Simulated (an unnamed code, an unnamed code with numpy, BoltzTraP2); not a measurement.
# Carriers in SrCaTe2 (invented, alpha-NaFeO2 type)

How do electrons and holes move in SrCaTe2 (invented, alpha-NaFeO2 type)? Find the band edges, their curvature and the transport coefficients against doping.

Method: DFT LDA, scalar-relativistic, plane waves, PAW, in the unnamed code.

Most raw output is cut from this account.

### Step 1. The starting structure

Symmetry: R-3m, No. 166, trigonal system. Conventional cell: a = 4.667 Å, b = 4.667 Å, c = 22.863 Å, α = 90.00°, β = 90.00°, γ = 120.00°. Ca has 6 Te at 3.30 Å nearest. Sr has 6 Te at 3.30 Å nearest. Te has 3 Ca at 3.30 Å and 3 Sr at 3.30 Å nearest. Farther neighbours and most contacts between anions are not listed.

### Step 2. A first look on a coarse mesh

A coarse mesh with broad smearing shows cheaply whether there is a gap and how far the cell is from rest. The later settings follow from it.

input.yaml reads:

```yaml
crystal:
  lattice:
    - [2.333452, 1.347219, 7.621024]
    - [-2.333452, 1.347219, 7.621024]
    - [0.0, -2.694439, 7.621024]
  atoms:
    - { symbol: Ca, position: [1.0, 0.0, 0.0] }
    - { symbol: Sr, position: [0.5, 0.5, 0.5] }
    - { symbol: Te, position: [0.25, 0.25, 0.25] }
    - { symbol: Te, position: [0.75, 0.75, 0.75] }
kpoints:
  mp_grid: { grid: [6, 6, 6] }
hamiltonian:
  xc: lda
scf:
  occupations: { method: gaussian, width: 0.1 }
output:
  forces: true
  stress: true
  eigenvalues: true
```

The run is started by

```console
dft run input.yaml --threads 2 --pin off --max-ram 5120MiB --backend cpu --events-out ev --progress --plain --runs-dir out
```

Elapsed: 3.4 s, on 2 threads of Arm Neoverse V2, shared host; peak memory 0.43 GiB.

This step gave:

```
free energy                         : -18878.0709 eV
pressure                            : -3.447 GPa
energy per atom                     : -4719.5177 eV
volume per atom                     : 35.94 Å³
VBM k                               : 0, 0, 0
CBM k                               : 0, -0.5, -0.5
gap on the ground-state mesh        : 1.614 eV
direct gap on the ground-state mesh : 2.469 eV
```

Force by atom:

```tsv
atom	x (eV/Å)	y (eV/Å)	z (eV/Å)	size
Ca1	0.000	0.000	0.000	0.000
Sr2	0.000	0.000	0.000	0.000
Te3	0.000	0.000	0.442	0.442
Te4	0.000	0.000	-0.442	0.442
```

The cell starts stretched (-3.4 GPa), and the mesh shows a gap of 1.61 eV.

### Step 3. Relaxation

Band edges move by tens of meV for each per cent of volume, so cell and ions are relaxed before anything is read from the bands.

input.yaml, the sections that differ from step 2:

```yaml
kpoints:
  mp_grid: { grid: [9, 9, 9] }
scf:
  occupations: { method: gaussian, width: 0.02 }
relax:
  adjacent_minimum: "off"
  f_tol: 0.005
  max_steps: 80
  cell: { stress_tol: 0.05 }
# crystal, hamiltonian, output: as in step 2
```

The job ended after 58 s (2 threads; peak memory 0.59 GiB; 1.9 min of CPU time).

The steps of the relaxation:

```tsv
step	energy less that of the first step (eV)	largest force component (eV/Å)	pressure (GPa)	volume (Å³)
1	0.0000	0.4423	-3.45	143.75
2	-0.2132	0.2467	0.40	127.89
3	-0.2204	0.1524	0.25	128.42
4	-0.2246	0.0012	-0.06	129.28
5	-0.2247	0.0004	-0.01	129.14
6*	-0.2233	0.0004	-0.02	129.14
```

Relaxation steps marked * repeat the geometry before them on a plane-wave basis chosen anew for their cell, so energy and pressure can jump there.

The run keeps the 12 symmetry operations that it works with, so distortions that break them were not tested.

```tsv
conventional cell, symmetrised	before	after	change
a (Å)	4.667	4.503	-3.5 %
b (Å)	4.667	4.503	-3.5 %
c (Å)	22.863	22.067	-3.5 %
volume (Å³/atom)	35.94	32.29	-10.2 %
```

The atoms that moved most (Å, as changes of fractional coordinates times the final cell):

```tsv
atom	dx	dy	dz	length
Te4	0.000	0.000	-0.099	0.099
Te3	0.000	0.000	0.099	0.099
```

The relaxed structure:

```xyz
4
Lattice="2.2513 1.2998 7.3558 -2.2513 1.2998 7.3558 0.0000 -2.5995 7.3558" Properties=species:S:1:pos:R:3 pbc="T T T"
Ca    2.2513    1.2998    7.3558
Sr    0.0000    0.0000   11.0337
Te    0.0000    0.0000    5.6156
Te    0.0000    0.0000   16.4517
```

This step gave:

| Property | Result |
| --- | --- |
| free energy | -18878.2953 eV |
| pressure | -0.01720 GPa |
| energy per atom | -4719.5738 eV |
| volume per atom | 32.29 Å³ |
| CBM k | 0.1111, -0.4444, -0.4444 |
| gap on the ground-state mesh | 1.338 eV |
| direct gap on the ground-state mesh | 2.299 eV |

The relaxation ends with a largest force component of 4.2e-4 eV/Å and a pressure of -0.02 GPa.

### Step 4. Relaxation

This relaxation starts from the cell in which the run before ended, with a plane-wave basis chosen for that cell.

input.yaml, the sections that differ from step 3:

```yaml
crystal:
  lattice:
    - [2.2512595183, 1.299765128, 7.3557689623]
    - [-2.2512595183, 1.299765128, 7.3557689623]
    - [0.0, -2.5995307387, 7.355768877]
  atoms:
    - { symbol: Ca, position: [1.0, 0.0, 0.0] }
    - { symbol: Sr, position: [0.5, 0.5, 0.5] }
    - { symbol: Te, position: [0.2544744085, 0.2544744085, 0.2544744085] }
    - { symbol: Te, position: [0.7455255915, 0.7455255915, 0.7455255915] }
output:
  forces: true
  stress: true
  eigenvalues: true
  write_density: true
  write_potential: true
  elf: true
  volumetric_format: npy
# kpoints, hamiltonian, scf, relax: as in step 3
```

Wall time 22 s (2 threads); peak memory 0.55 GiB.

Little changed from the start: no atom moved by 0.005 Å and no cell edge by 0.1 %.

### Step 5. Tight relaxation

The runs that follow take small differences, which need a base closer to rest than an ordinary relaxation gives.

input.yaml, the sections that differ from step 4:

```yaml
scf:
  occupations: { method: fixed }
output:
  forces: true
  stress: true
  eigenvalues: true
relax:
  adjacent_minimum: "off"
  f_tol: 0.001
  max_steps: 60
  cell: { stress_tol: 0.01 }
# crystal, kpoints, hamiltonian: as in step 4
```

Run time: 28 s. Hardware: 2 threads; peak memory 0.55 GiB.

Little changed from the start: no atom moved by 0.005 Å and no cell edge by 0.1 %.

Numbers from this step:

```
pressure                            : 0.005065 GPa
volume per atom                     : 32.27 Å³
direct gap on the ground-state mesh : 2.298 eV
```

### Step 6. Bands over the whole zone

Transport needs the bands over the whole zone. They are solved at fixed density on 18×18×18 points, with empty bands.

input.yaml reads:

```yaml
crystal:
  lattice:
    - [2.2505731257, 1.299368839, 7.3563117335]
    - [-2.2505731257, 1.299368839, 7.3563117335]
    - [0.0, -2.5987381608, 7.3563116482]
  atoms:
    - { symbol: Ca, position: [1.0, 0.0, 0.0] }
    - { symbol: Sr, position: [0.5, 0.5, 0.5] }
    - { symbol: Te, position: [0.2544799697, 0.2544799697, 0.2544799697] }
    - { symbol: Te, position: [0.7455200303, 0.7455200303, 0.7455200303] }
kpoints:
  mp_grid: { grid: [9, 9, 9] }
  band_path:
    path:
      - [[0.0, 0.0, 0.0], [0.5, 0.5, 0.5], [0.8125338, 0.1874662, 0.5]]
      - [[0.5, -0.1874662, 0.1874662], [0.5, 0.0, 0.0], [0.0, 0.0, 0.0], [0.3437331, -0.3437331, 0.0]]
      - [[0.6562669, 0.0, 0.3437331], [0.5, 0.0, 0.5], [0.0, 0.0, 0.0]]
    npoints: 8
hamiltonian:
  xc: lda
scf:
  occupations: { method: gaussian, width: 0.01 }
  n_extra_bands: 10
output:
  eigenvalues: true
  boltztrap: { nscf_kmesh: [18, 18, 18] }
checkpoint:
  read: start.run
  write: ck
  compress: false
  write_wavefunctions: false
  write_every: 100000
```

Run time: 49 s. Hardware: 2 threads; peak memory 1.3 GiB.

The electronic bands at the labelled points (eV, zero at the Fermi level of the run; v1 is the highest filled band, c1 the lowest empty one):

```tsv
point	v4	v3	v2	v1	c1	c2	c3	c4
Γ	-1.99	-0.69	-0.69	-0.67	2.24	2.26	2.26	2.36
halfway	-1.85	-1.49	-0.96	-0.96	2.25	2.46	2.46	2.65
T	-1.52	-1.52	-1.41	-1.41	2.31	2.32	2.82	2.82
halfway	-1.98	-1.76	-1.70	-1.67	1.88	1.89	3.44	3.48
H2	-2.77	-2.56	-1.98	-1.88	2.28	2.54	3.55	3.83
jump to H0	-2.77	-2.56	-1.98	-1.88	2.28	2.54	3.55	3.83
halfway	-2.49	-2.46	-2.11	-2.00	2.67	2.74	3.16	3.56
L	-2.51	-2.17	-1.96	-1.71	1.96	1.97	3.75	3.90
halfway	-2.55	-1.98	-1.40	-1.29	1.90	2.81	3.02	3.17
Γ	-1.99	-0.69	-0.69	-0.67	2.24	2.26	2.26	2.36
halfway	-2.59	-2.13	-1.63	-1.61	2.78	2.81	3.02	3.04
S0	-2.85	-2.54	-2.05	-1.87	2.25	3.05	3.06	3.92
jump to S2	-2.85	-2.54	-2.05	-1.87	2.25	3.05	3.06	3.92
halfway	-2.36	-2.20	-1.94	-1.71	1.21	3.11	3.39	3.73
F	-1.99	-1.98	-1.69	-1.65	0.64	2.96	3.07	3.64
halfway	-2.35	-1.85	-1.46	-1.46	1.96	2.33	2.97	2.97
Γ	-1.99	-0.69	-0.69	-0.67	2.24	2.26	2.26	2.36
```

The path shows an indirect gap of 1.31 eV (valence top at Γ, conduction bottom at F). The least direct gap is 2.28 eV.

### Step 7. Curvature at the band edges

The curvature is taken from levels at small steps around each extremum, in 13 directions and at two step lengths.

input.yaml, the sections that differ from step 6:

```yaml
kpoints:
  mp_grid: { grid: [9, 9, 9] }
output:
  eigenvalues: true
  eigenstates:
    kpoints:
      - [0.0, -0.5, -0.5]
      - [0.002865519, -0.502865519, -0.5]
      - [0.001654408, -0.498345592, -0.503308816]
      - [0.009366347, -0.490633653, -0.490633653]
      - [0.003196071, -0.500856385, -0.502339686]
      - [0.000856385, -0.503196071, -0.497660314]
      - [0.008649235, -0.49540322, -0.493376993]
      - [-0.00459678, -0.508649235, -0.506623007]
      [... 98 more points cut here ...]
# crystal, hamiltonian, scf, checkpoint: as in step 6
```

Wall time 16 s (2 threads); peak memory 0.54 GiB; 32 s of CPU time.

Numbers from this step:

- gap: 1.304 eV
- least direct gap at the extrema: 2.283 eV

Principal masses from central differences at 0.008 and 0.03 1/Å; none where several bands meet, where no mass tensor could be fitted or where the gap at the point is too small for a parabola; none for the valence maximum, since another band lies close below it and the curvature changes within a few kT or between the two step lengths. Band extrema:

```tsv
band	point	k1	k2	k3	valleys in the zone	degeneracy	E - E_VBM (eV)	direct gap there (eV)	m1 (m_e)	m2 (m_e)	m3 (m_e)	DOS mass of one valley (m_e)	conductivity mass (m_e)	non-parabolicity (1/eV)
conduction	F	0	-0.5	-0.5	3	1	1.304	2.283	0.231	0.236	1.36	0.42	0.322	-
valence	Γ	0	0	0	1	1	0	2.91	-	-	-	-	-	-
```

Cartesian directions of the cell. Directional masses, by row:

```tsv
band	point	branch from the edge	offset from the edge (eV)	m along 100 (m_e)	m along 010 (m_e)	m along 001 (m_e)	m along 110 (m_e)	m along 101 (m_e)	m along 011 (m_e)	m along 111 (m_e)
conduction	F	1	0	0.4	0.274	0.318	0.481	0.737	0.392	1.12
valence	Γ	1	0	0.521	0.521	0.157	0.521	0.246	0.245	0.301
valence	Γ	2	0.0211	0.606	0.613	0.536	0.61	0.584	0.487	0.669
valence	Γ	3	0.0211	0.153	0.153	0.536	0.153	0.232	0.252	0.19
```

The band alignment (eV, zero at the valence-band maximum):

```tsv
	energy (eV)
conduction F	1.30
valence Γ	0.00
valence Γ	-0.02
valence Γ	-0.02
```

The refined gap is 1.304 eV, 34 meV under the value on the ground-state mesh, which misses an extremum. Spin–orbit coupling is left out, and with these heavy atoms it can move the edges and change the masses.

### Step 8. Transport from the interpolated bands

The bands are interpolated by star functions and summed on a fine mesh. With rigid bands and one relaxation time τ, the Seebeck coefficient is free of τ and the conductivities scale with it.

This step: DFT LDA, scalar-relativistic, plane waves, PAW (unnamed code with numpy post-processing).

Numbers from this step:

```
hole density-of-states mass at 300 K     : 0.724 m_e, all valleys
electron density-of-states mass at 300 K : 0.891 m_e, all valleys; rough where light
gap used                                 : 1.304 eV
```

Rigid bands, constant relaxation time; rows that the mesh does not resolve are left out; y agrees with x. Transport, by row, the first 40 of 48 rows:

```tsv
T (K)	doping (cm^-3, + holes)	mu - E_VBM (eV)	S x (uV/K)	S z (uV/K)	sigma/tau x (1/(Ω m s))	sigma/tau z (1/(Ω m s))	kappa_e/tau x (W/(m K s))	kappa_e/tau z (W/(m K s))	S² sigma/tau x (W/(m K² s))	S² sigma/tau z (W/(m K² s))	R_H, B along z (cm³/C)	Lorenz number (1e-8 V²/K²)	conductivity mass (m_e)	minority/majority carriers	mean S with tau ~ 1/DOS (uV/K)
300	-1.00e21	1.681	-27.6	-27.8	6.97e19	7.02e19	5.00e14	5.05e14	5.29e10	5.41e10	-0.00539	2.39	0.403	9.10e-31	-14.1
300	-3.00e20	1.479	-59.6	-59.2	2.29e19	2.34e19	1.58e14	1.61e14	8.14e10	8.20e10	-0.018	2.3	0.367	7.40e-27	-36.7
300	-1.00e20	1.385	-111	-111.5	8.04e18	8.21e18	5.10e13	5.19e13	9.91e10	1.02e11	-0.054	2.11	0.348	8.50e-25	-77.5
300	-3.00e19	1.326	-192.4	-193.8	2.49e18	2.52e18	1.45e13	1.47e13	9.21e10	9.47e10	-0.179	1.95	0.338	2.70e-23	-150.8
300	-1.00e19	1.29	-279.6	-281.4	8.38e17	8.46e17	4.72e12	4.76e12	6.55e10	6.70e10	-0.534	1.88	0.335	3.40e-22	-234.4
300	-3.00e18	1.255	-380.5	-382.5	2.53e17	2.54e17	1.40e12	1.41e12	3.66e10	3.72e10	-1.78	1.85	0.334	4.20e-21	-333.9
300	-1.00e18	1.226	-474.4	-476.5	8.43e16	8.48e16	4.66e11	4.69e11	1.90e10	1.92e10	-5.32	1.84	0.334	3.90e-20	-427.3
300	-1.00e17	1.166	-672.4	-674.5	8.44e15	8.48e15	4.65e10	4.68e10	3.81e9	3.86e9	-53.2	1.84	0.333	4.00e-18	-625.1
300	1.00e17	0.1303	697.2	677.7	5.08e15	5.65e15	2.96e10	3.46e10	2.47e9	2.60e9	87.8	1.98	0.534	4.00e-18	595.2
300	1.00e18	0.0704	499.2	480.3	5.08e16	5.63e16	2.96e11	3.45e11	1.27e10	1.30e10	8.78	1.97	0.535	3.90e-20	398.9
300	3.00e18	0.0413	405.5	387.6	1.52e17	1.68e17	8.86e11	1.02e12	2.51e10	2.52e10	2.93	1.97	0.536	4.20e-21	308.7
300	1.00e19	0.0077	304.7	289.9	5.08e17	5.47e17	2.94e12	3.33e12	4.72e10	4.59e10	0.881	1.96	0.541	3.50e-22	218.5
300	3.00e19	-0.0273	216.7	207.5	1.52e18	1.58e18	8.87e12	9.60e12	7.16e10	6.80e10	0.294	1.97	0.548	3.00e-23	150.6
300	1.00e20	-0.0794	129.6	127.2	5.04e18	5.01e18	3.07e13	3.13e13	8.47e10	8.11e10	0.0868	2.05	0.56	1.20e-24	87.7
300	3.00e20	-0.1587	69.6	70.1	1.43e19	1.41e19	9.56e13	9.49e13	6.92e10	6.92e10	0.0283	2.24	0.595	1.80e-26	39.1
300	1.00e21	-0.3154	34.5	34.9	4.02e19	3.99e19	2.87e14	2.86e14	4.79e10	4.86e10	0.00842	2.38	0.703	1.30e-29	12
600	-1.00e21	1.674	-54.7	-55.1	6.87e19	6.95e19	9.43e14	9.59e14	2.05e11	2.11e11	-0.00539	2.29	0.408	5.20e-16	-29.2
600	-3.00e20	1.466	-110.8	-110.1	2.25e19	2.29e19	2.84e14	2.88e14	2.76e11	2.78e11	-0.018	2.1	0.373	9.80e-14	-74.7
600	-1.00e20	1.358	-183.5	-183.4	7.79e18	7.95e18	9.16e13	9.27e13	2.63e11	2.67e11	-0.0541	1.95	0.359	2.40e-12	-140
600	-3.00e19	1.276	-277.9	-278.3	2.38e18	2.42e18	2.68e13	2.71e13	1.84e11	1.88e11	-0.18	1.87	0.353	3.80e-11	-230.5
600	-1.00e19	1.214	-369.7	-370.2	7.98e17	8.12e17	8.87e12	8.95e12	1.09e11	1.11e11	-0.539	1.85	0.351	3.90e-10	-320.9
600	-3.00e18	1.15	-472.5	-473	2.40e17	2.44e17	2.65e12	2.68e12	5.36e10	5.46e10	-1.8	1.84	0.35	4.50e-9	-423.2
600	-1.00e18	1.092	-566.8	-567.4	8.00e16	8.13e16	8.83e11	8.91e11	2.57e10	2.62e10	-5.39	1.83	0.35	4.10e-8	-517.4
600	-1.00e17	0.9729	-765.1	-765.7	8.00e15	8.14e15	8.84e10	8.91e10	4.69e9	4.77e9	-53.9	1.84	0.35	4.10e-6	-715.6
600	1.00e17	0.3311	790.7	785.6	4.86e15	4.94e15	5.30e10	5.55e10	3.04e9	3.05e9	86.9	1.84	0.576	4.10e-6	719.8
600	1.00e18	0.2119	592.4	587.3	4.86e16	4.94e16	5.29e11	5.54e11	1.71e10	1.70e10	8.69	1.83	0.576	4.10e-8	521.7
600	3.00e18	0.1546	497.9	493	1.46e17	1.48e17	1.59e12	1.66e12	3.62e10	3.60e10	2.9	1.83	0.577	4.50e-9	427.8
600	1.00e19	0.0909	395	390.5	4.85e17	4.92e17	5.30e12	5.52e12	7.57e10	7.49e10	0.869	1.84	0.578	3.90e-10	326.7
600	3.00e19	0.0298	302.4	298.9	1.45e18	1.46e18	1.60e13	1.65e13	1.33e11	1.30e11	0.289	1.85	0.582	4.00e-11	238.3
600	1.00e20	-0.0468	205.4	204	4.76e18	4.74e18	5.41e13	5.49e13	2.01e11	1.97e11	0.0863	1.91	0.593	2.70e-12	149.9
600	3.00e20	-0.1408	128.1	128.3	1.36e19	1.35e19	1.66e14	1.65e14	2.23e11	2.22e11	0.0285	2.04	0.624	1.50e-13	80.4
600	1.00e21	-0.3046	68.8	69.1	3.91e19	3.89e19	5.28e14	5.24e14	1.85e11	1.86e11	0.00851	2.25	0.722	1.90e-15	27.4
900	-1.00e21	1.663	-80.7	-81	6.75e19	6.84e19	1.33e15	1.35e15	4.40e11	4.50e11	-0.0054	2.19	0.415	6.30e-11	-45.9
900	-3.00e20	1.443	-150.7	-150.3	2.20e19	2.23e19	3.93e14	4.00e14	4.99e11	5.04e11	-0.0181	1.99	0.383	3.60e-9	-107.5
900	-1.00e20	1.316	-232.2	-231.8	7.55e18	7.68e18	1.28e14	1.30e14	4.07e11	4.13e11	-0.0542	1.89	0.371	5.50e-8	-184.2
900	-3.00e19	1.207	-330.7	-330.5	2.29e18	2.33e18	3.80e13	3.86e13	2.51e11	2.55e11	-0.18	1.84	0.367	7.50e-7	-280.4
900	-1.00e19	1.117	-423.8	-423.6	7.67e17	7.81e17	1.26e13	1.28e13	1.38e11	1.40e11	-0.541	1.83	0.365	7.20e-6	-372.8
900	-3.00e18	1.022	-526.9	-526.8	2.30e17	2.35e17	3.82e12	3.87e12	6.40e10	6.51e10	-1.8	1.84	0.365	8.20e-5	-475.7
900	-1.00e18	0.9367	-620.6	-620.5	7.69e16	7.83e16	1.37e12	1.39e12	2.96e10	3.01e10	-5.4	1.97	0.364	7.40e-4	-569.5
900	-1.00e17	0.763	-744.5	-745.5	8.53e15	8.68e15	1.11e12	1.11e12	4.73e9	4.82e9	-45.3	14.4	-	0.065	-713.1
```

Mean of the diagonal. Seebeck coefficient against p-type doping:

```tsv
p-type doping (cm^-3)	300 K (μV/K)	600 K (μV/K)	900 K (μV/K)
1.0e17	691	789	652
1.0e18	493	591	645
3.0e18	400	496	553
1.0e19	300	394	450
3.0e19	214	301	356
1.0e20	129	205	257
3.0e20	69.7	128	174
1.0e21	34.7	68.9	101
```

(Continued in part 2 of 2.)

[Launcher and loader lines and one remark on files are left out of these logs.]

[Logs are printed without paths, hosts, clocks, repeated set-up lines and the standing remarks that a program may print on its own settings, such as how far it seeks lower states.]

[Hosts, paths, dates, database ids (printed as entryN), source tags and the programs' standing remarks are cut or masked in the printed files.]
